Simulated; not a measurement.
Entries from a set of simulations; values are calculated unless marked as measured.

```
! title: CsSe4Cl (built on the sites of a database entry of CsClO4): from the cell to its phonons
! method: DFT PBEsol, scalar-relativistic, plane waves, PAW
! program: unnamed code
! settings of one run: cutoff 420 eV, 6×6×6 k-mesh, 2×2×2 q-mesh, Methfessel-Paxton occupations, smearing width 0.2 eV
! cost: 2 runs, 2.6 min in all on 8 threads of Intel Xeon Platinum 8488C (Sapphire Rapids), shared host (the runs of this entry)
! notes: The structure was built from a prototype and need not be the compound’s stable phase. The program’s warnings: eigensolver not converged, phonon interpolation lacks quadrupole term and vibrations at or below zero. With no gap, or one that is small against the smearing, the frequencies hang on the k mesh and the smearing, most of all near Kohn anomalies. A semilocal functional can close a gap that the real compound would have, so the metallic treatment may be an artefact of the level. Spin-orbit coupling is left out, which can matter for the heavy elements here. A phonon run warned that its eigensolver left some bands unconverged in a pass. [rest of the remark cut]
! space group (within 0.01 Å): F-43m
! volume per atom: 39.6 Å³
! electronic character: no gap on this mesh
! highest optical mode at the zone centre (no LO-TO term): 230 cm⁻¹
! lowest optical zone-centre mode: -129 cm⁻¹
! lowest mode on the q mesh (acoustic modes at Γ apart): -163 cm⁻¹
! highest frequency on the path or at a solved wavevector: 230 cm⁻¹
! imaginary modes on the 2×2×2 q mesh: yes
CELL_PARAMETERS angstrom
0.00000 4.91600 4.91600
4.91600 0.00000 4.91600
4.91600 4.91600 0.00000
ATOMIC_POSITIONS crystal
Cs 0.50000 0.50000 0.50000
Cl 0.00000 0.00000 0.00000
Se 0.15121 0.15121 0.15121
Se 0.54638 0.15121 0.15121
Se 0.15121 0.15121 0.54638
Se 0.15121 0.54638 0.15121
```

[Logs are printed without paths, hosts, clocks, repeated set-up lines and the standing remarks that a program may print on its own settings, such as how far it seeks lower states.]

[Hosts, paths, dates, database ids (printed as entryN), source tags and the programs' standing remarks are cut or masked in the printed files.]
